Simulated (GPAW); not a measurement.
An input for GPAW 26.7.0 (LiBr (honeycomb monolayer)):

```python
import json
import numpy as np
from gpaw.mpi import world
from gpaw.response.g0w0 import G0W0

gw = G0W0('full.gpw',
    filename='gw',
    kpts=[0],
    bands=(0, 8),
    ecut=40,
    nbands=97,
    truncation='2D',
    integrate_gamma='sphere',
    q0_correction=True,
    frequencies={'type': 'nonlinear', 'domega0': 0.15, 'omega2': 15.0},
    eta=0.1,
    nblocksmax=True)
gw.calculate()
res = {mode: {k: v for k, v in r.items() if k != 'sigma_eskwn'}
       for mode, r in gw.all_results.items()}

if world.rank == 0:
    with open('result.json', 'w') as f:
        json.dump(res, f, default=lambda x: x.tolist())
```

```sh
mpirun -n 4 gpaw python run.py
```

The stored states that it reads are on a 9×9×1 mesh. The cell holds 2 atoms: 1 Li and 1 Br. Cell: a = 4.156 Å, b = 4.156 Å, c = 11.400 Å, α = 90.0°, β = 90.0°, γ = 120.0°. Vacuum lies along c.

Question: Estimate wall time and host memory on 4 MPI ranks of Arm Neoverse V1, shared host.

It took 1.7 min; on shared hardware allow 52 s to 3.5 min. Peak host memory was 2.0 GiB.

The screening grows as filled bands × empty bands × pairs of k points, times the square of the screening basis for the matrix.

[Paths, hosts, dates, memory and timing lines, banners, echoed tables and standing remarks are left out of the program output.]

[Logs are printed without paths, hosts, clocks, repeated set-up lines and the standing remarks that a program may print on its own settings, such as how far it seeks lower states.]

[Runs of the session that timed out or met a known fault of the program may be left out.]

[Hosts, paths, dates, database ids (printed as entryN), source tags and the programs' standing remarks are cut or masked in the printed files.]
